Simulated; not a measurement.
# One crystal, many levels of theory: Ge5H (hydrogen-terminated (111) film, 10 layers)

Wanted: a ladder of band gaps for Ge5H (hydrogen-terminated (111) film, 10 layers), from density functionals to G0W0.

Method: density functionals, hybrids and G0W0, plane waves, PAW.

### 1. The starting structure

The cell holds 12 atoms: 10 Ge and 2 H. Its edges and angles: a = 4.001 Å, b = 4.001 Å, c = 57.000 Å, α = 90.0°, β = 90.0°, γ = 120.0°. It derives from Ge. Vacuum lies along c.

The structure was relaxed with PBEsol (ions only). The runs that relaxed it are not among those shown. The Coulomb interaction is cut off across the vacuum.

The logs state that the PAW files were generated under PBE.

### 2. PBEsol on the 6×6×1 mesh

Levels along a band path and on the mesh show where this functional puts the band edges.

This step: DFT, PBEsol, plane waves, PAW; PAW set soft_1.

Input file input.yaml:

```yaml
crystal:
  lattice:
    - [4.000810168, 0.0, 0.0]
    - [-2.000405084, 3.4648032412, 0.0]
    - [0.0, 0.0, 57.0]
  atoms:
    - { symbol: Ge, position: [0.3333333333, 0.6666666667, 0.3788484004] }
    - { symbol: Ge, position: [0.0, 0.0, 0.3925667021] }
    - { symbol: Ge, position: [0.0, 0.0, 0.4354536141] }
    - { symbol: Ge, position: [0.6666666667, 0.3333333333, 0.4498048235] }
    - { symbol: Ge, position: [0.6666666667, 0.3333333333, 0.4928244269] }
    - { symbol: Ge, position: [0.3333333333, 0.6666666667, 0.5071755731] }
    - { symbol: Ge, position: [0.3333333333, 0.6666666667, 0.5501951765] }
    - { symbol: Ge, position: [0.0, 0.0, 0.5645463859] }
    - { symbol: Ge, position: [0.0, 0.0, 0.6074332979] }
    - { symbol: Ge, position: [0.6666666667, 0.3333333333, 0.6211515996] }
    - { symbol: H, position: [0.3333333333, 0.6666666667, 0.3516051831] }
    - { symbol: H, position: [0.6666666667, 0.3333333333, 0.6483948169] }
  periodic: [true, true, false]
kpoints:
  mp_grid: { grid: [6, 6, 1] }
  band_path:
    path:
      - [0, 0, 0]
      - [0.5, 0, 0]
      - [0.3333333333333, 0.3333333333333, 0]
      - [0, 0, 0]
    npoints: 10
hamiltonian:
  xc: pbesol
  pseudopotentials: { kind: paw, paw: { folder: soft_1 }, xc_functional: pbe }
scf:
  occupations: { method: fermi_dirac, width: 0.02 }
  n_extra_bands: 8
output:
  eigenvalues: true
  forces: true
  stress: true
  write_density: true
  write_potential: true
  elf: true
  volumetric_format: npy
```

The run is started by

```sh
dft run input.yaml --threads 3 --pin off --max-ram 92160MiB --backend cuda --events-out ev --progress --plain --runs-dir out --devices 1 --max-vram 13GiB
```

Numbers of over 12 decimals in the logs are rounded to 6 here.

Log:

```text
scf.n_extra_bands = 8 over 71 filled bands (N_el = 142.0): the run solves 79 bands
GPUs: using 1 of 1 available (devices: 1).
Engine: dft, x86_64-unknown-linux-gnu
Pseudopotentials: kind: paw
Pseudopotential: Ge, paw, valence charge 14, recommended cutoff 420 eV (normal), soft_1/Ge.paw
Pseudopotential: H, paw, valence charge 1, recommended cutoff 420 eV (normal), soft_1/H.paw
Functional definition: PBEsol
  exchange = pbesol_x
  correlation = pbesol_c
device memory: the entry about to start is reckoned to put 7.2 GiB on a device that reports 54.5 GiB free (of which the cap on the GPU budget leaves the run 13.0 GiB)
GPU FFT provider: cuFFT
GPU libraries: cuBLAS 13.8.2, cuFFT 12.4.0, cuSOLVER 12.3.4
Crystal: 12 atoms, lattice volume = 790.135 Å³
Basis set: ecut = 420 eV, 15563 PW (Γ), exchange–correlation on 54×54×768 points (8 copies of the dense FFT grid, shifted against one another)
Bands: 79, of which v1, the nominal top of the filled ones, is band 71 counted from 1 (70 counted from 0)
Symmetry: 12 space group operations
Space group: P-3m1 (ITA 164), of the structure as read, at distance tolerance 9.2e-5 Å
k-points: 7 of 36
Non-local potential: Ge, projectors of the file, l = 0: 2, l = 1: 2, l = 2: 3, l = 3: 1
Non-local potential: H, projectors of the file, l = 0: 2, l = 1: 1
PAW form: soft (Blöchl's): semilocal exchange-correlation on the pseudo side does not see the compensation charge
PAW frozen core: Ge, regenerated for the run's functional, and the local potential with it (the file was generated under x = pbe(κ = 0.804, μ = 0.219515), c = pbe(β = 0.066725))
PAW one-centre angular grid: Ge, 590 points (default); XC on 64 Gauss nodes
PAW one-centre angular grid: H, 110 points (default); XC on 64 Gauss nodes
Initial density: superposition of atomic densities (neutral atoms: chi_scale 0, normalization atom)
Initial wavefunctions: pseudopotential atomic-orbital guess
GPU buffer pool allocated for 279936 grid points (all kernels)
GPU transforms: local potential and band sums: pruned to the plane-wave sphere, on 27×27×384
Functional: x = pbesol(κ = 0.804, μ = 0.123457), c = pbesol(β = 0.046)
iter 1 solved again at ethr=2.52e-3 eV; its pass at ethr=3.10e-3 eV (dr2=3.57e0 eV) is discarded
SCF iter   1: F=—  HF=-42566.442945 eV  |F-HF|=—  |Δ(HF+E_count)|=         —  Δρ=2.33e-2  dr2=3.54e0  ethr=2.52e-3  ⟨swp⟩=1.1  Hψ=3154  notcnv=0
preconditioner: auto → Resta (q_TF=auto, 2.050 Å⁻¹)  ε∞=1.6  [insulator: Δε(μ)=0.388 eV  Ē_g=21.182 eV  σ=0.020 eV  W_gap=1.00  n_scr=138 (ndim 8)  ℏωp=15.7 eV  f_vac=0.675  D(μ)=0.00/eV (n_scr^D=0)  ε∞_Penn≈1.6  vacuum switching on, ρ_ref=3.3e-2 e/Å³]
SCF iter   2: F=—  HF=-42565.795933 eV  |F-HF|=—  |Δ(HF+E_count)|=   6.47e-1  Δρ=1.12e-2  dr2=8.15e-1  ethr=2.49e-3  ⟨swp⟩=3.0  Hψ=739  notcnv=0
SCF iter   3: F=—  HF=-42565.791543 eV  |F-HF|=—  |Δ(HF+E_count)|=   4.39e-3  Δρ=3.13e-3  dr2=1.73e0  ethr=5.74e-4  ⟨swp⟩=4.1  Hψ=1119  notcnv=0  defer=9
SCF iter   4: F=—  HF=-42565.642621 eV  |F-HF|=—  |Δ(HF+E_count)|=   1.49e-1  Δρ=1.37e-3  dr2=4.42e-2  ethr=5.74e-4  ⟨swp⟩=4.1  Hψ=967  notcnv=0  defer=11
SCF iter   5: F=—  HF=-42565.638416 eV  |F-HF|=—  |Δ(HF+E_count)|=   4.20e-3  Δρ=7.01e-4  dr2=3.49e-3  ethr=3.12e-5  ⟨swp⟩=4.1  Hψ=869  notcnv=0  defer=13
SCF iter   6: F=—  HF=-42565.638727 eV  |F-HF|=—  |Δ(HF+E_count)|=   3.11e-4  Δρ=2.57e-4  dr2=3.00e-4  ethr=2.46e-6  ⟨swp⟩=3.0  Hψ=792  notcnv=0  defer=13
SCF iter   7: F=—  HF=-42565.638811 eV  |F-HF|=—  |Δ(HF+E_count)|=   8.38e-5  Δρ=4.18e-5  dr2=3.67e-5  ethr=2.12e-7  ⟨swp⟩=3.0  Hψ=1112  notcnv=0  defer=13
SCF iter   8: F=—  HF=-42565.639083 eV  |F-HF|=—  |Δ(HF+E_count)|=   2.72e-4  Δρ=1.53e-5  dr2=1.87e-6  ethr=2.59e-8  ⟨swp⟩=2.3  Hψ=675  notcnv=0  defer=13
SCF iter   9: F=—  HF=-42565.639084 eV  |F-HF|=—  |Δ(HF+E_count)|=   1.28e-6  Δρ=3.18e-6  dr2=3.17e-7  ethr=1.31e-9  ⟨swp⟩=3.9  Hψ=1186  notcnv=0  defer=13
SCF iter  10: F=-42565.639084 eV  HF=-42565.639084 eV  |F-HF|=4.98e-8  |Δ(HF+E_count)|=   2.07e-8  Δρ=1.06e-6  dr2=4.90e-8  ethr=7.04e-11  ⟨swp⟩=21.7  Hψ=5742  notcnv=0
SCF 1 converged in 10 iterations: F = -42565.639084 eV  dr2 = 4.90e-8
[...]
device memory: the entry about to start is reckoned to put 5.2 GiB on a device that reports 49.9 GiB free (of which the cap on the GPU budget leaves the run 13.0 GiB)
NSCF: frozen V_eff on 31 k-points
WARN: The output density's exchange-correlation potential varies sharply where the density is thin. Do not read a vacuum level from v_tot or v_xc, or from such a field of the output density. On a cell that repeats whose density bears no net charge and no dipole along the vacuum's axis use v_es (v_loc + v_h of the components); under efield.dipole_correction with no amplitude use v_es + v_field, which holds any externa [...]
SCF converged after 10 iterations
Free energy (F): -42565.639084 eV
Harris-Foulkes:  -42565.639084 eV  (|F-HF|=4.98e-8)
Internal energy: -42565.639069 eV  (E = F + TS)
E sigma→0 (E₀):  -42565.639076 eV
Entropy (-TS):   -0.000015 eV (-0.001 meV/atom)
Fermi energy:    -4.121549 eV
--- Per-component energies (eV) ---
  E_band       = -3295.210461
  E_kinetic    = 954.503025
  E_local      = -1181370.977689  (includes V_loc(G=0)·N_el)
  E_nonlocal   = 2198.794624
  E_hartree    = 589260.459860
  E_xc         = -726.896124
  E_vxc        = -672.474239  (∫ρ·V_xc dr)
  E_paw        = -19729.350371  (= ΣΔE_a)
  E_vpaw       = -2925.849139  (= ΣTr[D̂ρ^β])
  E_aug_tail   = -0.001603  (compensation charges beyond the density's cutoff)
  E_ewald      = 566838.649831
  E_core_change = 9.179378  (= ΣΔE_core)
  E_smearing   = -0.000015  (= −TS)
  E_closure    = 0.000000  (closes the sum)
  Σ components = -42565.639084   (vs F -42565.639084, Δ=0.00e0)
--- Forces (eV/Å), atoms counted from 1 ---
  atom   1  Ge     0.00000000    -0.00000000     0.00253987
  atom   2  Ge     0.00000000     0.00000000     0.00422554
  atom   3  Ge     0.00000000    -0.00000000    -0.00247936
  atom   4  Ge     0.00000000     0.00000000     0.00065954
  atom   5  Ge     0.00000000    -0.00000000    -0.00009664
  atom   6  Ge     0.00000000     0.00000000     0.00009664
  atom   7  Ge     0.00000000    -0.00000000    -0.00065954
  atom   8  Ge     0.00000000     0.00000000     0.00247936
  atom   9  Ge     0.00000000    -0.00000000    -0.00422554
  atom  10  Ge     0.00000000     0.00000000    -0.00253987
  atom  11  H      0.00000000     0.00000000    -0.00429152
  atom  12  H      0.00000000    -0.00000000     0.00429152
  max |Σ_I F_I| component: 1.85e-17 eV/Å
--- 2D stress c σ (N/m, compression-positive) ---
        0.768445       0.000000       0.000000
        0.000000       0.768445       0.000000
        0.000000       0.000000       0.000000
  P = ½ c Tr σ = 0.7684 N/m
--- Band table (eV; the first three rows and the last of 7) ---
  k-point 0: bands = [... 67 lower, -4.6076, -4.6076, -4.2783, -4.2783, -3.9787, -3.8180, -3.7065, -3.5114, ... 4 higher]
  k-point 1: bands = [... 67 lower, -5.5069, -5.1292, -5.0786, -4.7208, -2.8419, -2.5534, -2.5201, -2.4290, ... 4 higher]
  k-point 2: bands = [... 67 lower, -6.2426, -5.7924, -5.7643, -5.4199, -3.3672, -3.3249, -3.0369, -2.6929, ... 4 higher]
  k-point 6: bands = [... 67 lower, -6.9323, -6.7138, -6.7138, -6.6278, -2.3630, -2.3630, -2.3166, -1.3492, ... 4 higher]
  ° read free of the cell's end (the report's vacuum.weakly_bound_levels)
```

Run time: 15 s. Hardware: 1 × NVIDIA H100 80GB HBM3 (shared by 6 runs) with 3 threads of AMD EPYC 7R13 (Zen 3), shared host; peak memory 1.3 GiB.

The column dr2 measures how far the density is from self-consistency, as an energy; F and HF (Harris–Foulkes) agree once it is small.

Numbers from this step:

| Property | Result |
| --- | --- |
| filled bands | 71 |
| gap | 0.2996 eV |
| valence top at | Γ |
| conduction bottom at | Γ |
| least direct gap | 0.2996 eV |
| cell height | 57 Å |
| thickness between outer atoms | 16.92 Å |
| ionisation potential (top face) | 4.278 eV |
| electron affinity (top face) | 3.979 eV |

Over mesh and path the gap is 0.300 eV, direct, at k = Γ. The program's warnings for this run: xc potential rough in thin density.

### 3. PBEsol+SOC on the 6×6×1 mesh

This run has two-component orbitals with spin-orbit coupling.

This step: DFT, PBEsol with spin-orbit coupling, plane waves, PAW; PAW set soft_1.

Changes to input.yaml since step 2:

```diff
@@ -22,14 +22,13 @@
   band_path:
-    path:
-      - [0, 0, 0]
-      - [0.5, 0, 0]
-      - [0.3333333333333, 0.3333333333333, 0]
-      - [0, 0, 0]
-    npoints: 10
+    path: [[0.0, 0.0, 0.0], [0.5, 0.0, 0.0], [0.3333333333, 0.3333333333, 0.0]]
+    npoints: 1
 hamiltonian:
   xc: pbesol
-  pseudopotentials: { kind: paw, paw: { folder: soft_1 }, xc_functional: pbe }
+  pseudopotentials: { kind: paw_fr, paw: { folder: soft_1 }, xc_functional: pbe }
 scf:
   occupations: { method: fermi_dirac, width: 0.02 }
-  n_extra_bands: 8
+  n_extra_bands: 16
+magnetization:
+  noncollinear: true
+  spin_orbit: true
 output:
@@ -38,5 +37 @@
   stress: true
-  write_density: true
-  write_potential: true
-  elf: true
-  volumetric_format: npy
```

Log:

```text
[...]
GPUs: using 1 of 1 available (devices: 1).
[...]
non-collinear run that drives no moment, with spin-orbit: no starting moment large enough to seed its density (crystal.atoms[].spin), no starting occupations that ask for one, no magnetisation constraint and no magnetic field, so the semilocal B_xc is pinned to zero
[...]
GPU FFT provider: cuFFT
GPU libraries: cuBLAS 13.8.2, cuFFT 12.4.0, cuSOLVER 12.3.4
Crystal: 12 atoms, lattice volume = 790.135 Å³
Basis set: ecut = 420 eV, 15563 PW (Γ), exchange–correlation on 54×54×768 points (8 copies of the dense FFT grid, shifted against one another)
Bands: 158, of which v1, the nominal top of the filled ones, is band 142 counted from 1 (141 counted from 0)
Symmetry: 12 space group operations + 12 with time reversal
[...]
k-points: 7 of 36
[...]
atom  10  Ge     0.00000000     0.00000000    -0.00226282
  atom  11  H      0.00000000     0.00000000    -0.00253675
  atom  12  H      0.00000000    -0.00000000     0.00253675
  max |Σ_I F_I| component: 9.40e-18 eV/Å
--- 2D stress c σ (N/m, compression-positive) ---
        0.740790       0.000000       0.000000
        0.000000       0.740790       0.000000
        0.000000       0.000000       0.000000
  P = ½ c Tr σ = 0.7408 N/m
--- Band table (eV; the first three rows and the last of 7) ---
  k-point 0: bands = [... 138 lower, -4.3626, -4.3626, -4.1801, -4.1801, -3.9768, -3.9768, -3.8165, -3.8165, ... 12 higher]
  k-point 1: bands = [... 138 lower, -5.0575, -5.0575, -4.7106, -4.7106, -2.8422, -2.8422, -2.5528, -2.5528, ... 12 higher]
  k-point 2: bands = [... 138 lower, -5.7507, -5.7507, -5.4050, -5.4050, -3.3656, -3.3656, -3.3234, -3.3234, ... 12 higher]
  k-point 6: bands = [... 138 lower, -6.7133, -6.7133, -6.6277, -6.6277, -2.3626, -2.3626, -2.3616, -2.3616, ... 12 higher]
  ° read free of the cell's end (the report's vacuum.weakly_bound_levels)
[key lines of the parts left out:]
SCF converged after 10 iterations
Magnetization: |M| = 0.0000 μB,  M = (+0.0000, +0.0000, +0.0000) μB
Free energy (F): -42566.580572 eV
Fermi energy:    -4.078463 eV
```

Wall time 14 s (1 × NVIDIA H100 80GB HBM3 (shared by 6 runs) with 3 threads); peak memory 1.4 GiB; 11 s of CPU time.

This step gave:

```
gap                             : 0.2033 eV
valence top at                  : Γ
conduction bottom at            : Γ
least direct gap                : 0.2033 eV
cell height                     : 57 Å
thickness between outer atoms   : 16.92 Å
ionisation potential (top face) : 4.180 eV
electron affinity (top face)    : 3.977 eV
```

Over mesh and listed points the gap is 0.203 eV, direct, at k = Γ. PBEsol+SOC against PBEsol: 0.203 − 0.300 = −0.097 eV, with the same mesh, set of files (read in its fully relativistic form for the spin-orbit run) and cutoff, and both edges at the same k points. The spin-orbit run sees mesh and listed points alone, so its gap is an upper bound: the coupling can move an edge off these points, and the change over the zone, its sign included where it is small, is not known.

### 4. HSE06 on the 6×6×1 mesh

HSE06 mixes in a quarter of exact exchange at short range.

This step: DFT, HSE06, plane waves, PAW; PAW set soft_1.

Changes to input.yaml since step 3:

```diff
@@ -25,13 +25,8 @@
 hamiltonian:
-  xc: pbesol
-  pseudopotentials: { kind: paw_fr, paw: { folder: soft_1 }, xc_functional: pbe }
+  xc: hse06
+  pseudopotentials: { kind: paw, paw: { folder: soft_1 } }
 scf:
-  occupations: { method: fermi_dirac, width: 0.02 }
-  n_extra_bands: 16
-magnetization:
-  noncollinear: true
-  spin_orbit: true
+  occupations: { method: fixed }
+  n_extra_bands: 8
 output:
   eigenvalues: true
-  forces: true
-  stress: true
```

Log:

```text
[...]
GPUs: using 1 of 1 available (devices: 1).
[...]
davidson cushion auto → on  (no smearing: the cushion is to keep the highest requested band from converging to the state above it; pin scf.eigensolver.cushion to override)
[...]
GPU FFT provider: cuFFT
GPU libraries: cuBLAS 13.8.2, cuFFT 12.4.0, cuSOLVER 12.3.4
Crystal: 12 atoms, lattice volume = 790.135 Å³
Basis set: ecut = 420 eV, 15563 PW (Γ)
[...]
k-point 0: bands = [... 67 lower, -4.9751, -4.9751, -4.6259, -4.6259, -3.6250, -3.4562, -3.2396, -3.1117, ... 4 higher]
  k-point 1: bands = [... 67 lower, -5.9447, -5.5241, -5.4798, -5.0966, -2.4309, -2.2275, -2.1979, -2.0705, ... 4 higher]
  k-point 2: bands = [... 67 lower, -6.7518, -6.2605, -6.2090, -5.8580, -3.0950, -2.9737, -2.7423, -2.3748, ... 4 higher]
  k-point 6: bands = [... 67 lower, -7.4848, -7.2552, -7.2552, -7.1662, -2.0188, -2.0188, -1.9545, -0.8846, ... 4 higher]
  the weakly bound empty levels are not read free of the cell's end (exact_exchange)
[key lines of the parts left out:]
Free energy (F): -42989.956149 eV
Fermi energy:    -4.625879 eV
```

Wall time 2 min (1 × NVIDIA H100 80GB HBM3 (shared by 6 runs) with 3 threads); peak memory 2.5 GiB.

This step gave:

| Quantity | Value |
| --- | --- |
| gap | 1.001 eV |
| valence top at | Γ |
| conduction bottom at | Γ |
| least direct gap | 1.001 eV |
| ionisation potential (top face) | 4.626 eV |
| electron affinity (top face) | 3.625 eV |
| exact-exchange fraction | 0.25 |

Over mesh and listed points the gap is 1.001 eV, direct, at k = Γ. HSE06 against PBEsol: 1.001 − 0.300 = +0.701 eV. The runs also differ in occupations, so how much of this comes from the functional alone is not known. The program's warnings for this run: metallic iterate.

### 5. G0W0@PBEsol, 6×6×1 mesh, 1165 empty bands, screening to 75 eV, PAW set soft_1 files

G0W0 replaces the xc potential by a self-energy built once from the orbitals of the start. Levels are corrected in the window of bands that the input names, at points of the mesh.

This step: G0W0 on PBEsol, plane waves, PAW; PAW set soft_1.

Changes to input.yaml since step 4:

```diff
@@ -21,12 +21,13 @@
   mp_grid: { grid: [6, 6, 1] }
-  band_path:
-    path: [[0.0, 0.0, 0.0], [0.5, 0.0, 0.0], [0.3333333333, 0.3333333333, 0.0]]
-    npoints: 1
 hamiltonian:
-  xc: hse06
-  pseudopotentials: { kind: paw, paw: { folder: soft_1 } }
+  xc: pbesol
+  pseudopotentials: { kind: paw, paw: { folder: soft_1 }, xc_functional: pbe }
 scf:
   occupations: { method: fixed }
-  n_extra_bands: 8
-output:
-  eigenvalues: true
+  convergence: { dr2_threshold: 1.0e-10 }
+gw:
+  n_empty_bands: 1165
+  ecut_chi: 75.0
+  qp_bands: [v4, c4]
+  qp_kpoints: band_edges
+  screening: { model: contour_deformation }
```

Log:

```text
GPUs: using 1 of 1 available (devices: 1).
[...]
GPU FFT provider: cuFFT
GPU libraries: cuBLAS 13.8.2, cuFFT 12.4.0, cuSOLVER 12.3.4
Crystal: 12 atoms, lattice volume = 790.135 Å³
Basis set: ecut = 420 eV, 15563 PW (Γ)
Bands: 86, of which v1, the nominal top of the filled ones, is band 71 counted from 1 (70 counted from 0)
Symmetry: 12 space group operations
[...]
k-points: 7 of 36
[...]
3    75     -3.0203    -7.2989    -3.6680   -11.1006  0.7234    -2.8854    -2.8866  root *
[...]
6    72     -2.3629    -7.7240    -3.8358   -11.7466  0.7210    -2.1723    -2.1762  root
     6    73     -2.3629    -7.7240    -3.8358   -11.7466  0.7210    -2.1723    -2.1762  root
     6    74     -2.3165    -7.7535    -3.8549   -11.8132  0.7205    -2.1069    -2.1116  root
     6    75     -1.3491    -8.0443    -4.1810   -12.5455  0.7016    -1.0178    -1.0288  root
[key lines of the parts left out:]
SCF converged after 12 iterations
Free energy (F): -42565.639092 eV
Fermi energy:    -4.278173 eV
```

The job ended after 3 min (1 × NVIDIA H100 80GB HBM3 (shared by 6 runs) with 3 threads; peak memory 5.6 GiB; 4.5 min of CPU time).

Numbers from this step:

```
bands summed                                    : 1236
plane waves in the screening matrix             : 1143
G0W0 gap over the corrected points              : 0.8535 eV
k of the valence top                            : 0, 0, 0
k of the conduction bottom                      : 0, 0, 0
starting gap on the mesh                        : 0.2996 eV
Z at the valence top                            : 0.7173
Z at the conduction bottom                      : 0.7214
least direct G0W0 gap over the corrected points : 0.8535 eV
```

Over 5 of 7 irreducible mesh points the G0W0 gap is 0.853 eV, direct, at k = Γ. The PBEsol gap of this run on the mesh is 0.300 eV. The two states that bound the G0W0 gap lie that far apart at the start, so the correction of the gap is 0.853 − 0.300 = +0.553 eV. The program's warnings for this run: eigensolver not converged. The program marks 1 of the 40 corrected levels as in doubt (Σc rises), neither edge state among them.

(Part 1 of 2 ends here.)

[Paths, hosts, dates, memory and timing lines, banners, echoed tables and standing remarks are left out of the program output.]

[Logs are printed without paths, hosts, clocks, repeated set-up lines and the standing remarks that a program may print on its own settings, such as how far it seeks lower states.]

[Runs of the session that timed out or met a known fault of the program may be left out.]

[Cells called generated may have been cut or substituted from an entry of the Crystallography Open Database or the Materials Project.]

[Hosts, paths, dates, database ids (printed as entryN), source tags and the programs' standing remarks are cut or masked in the printed files.]
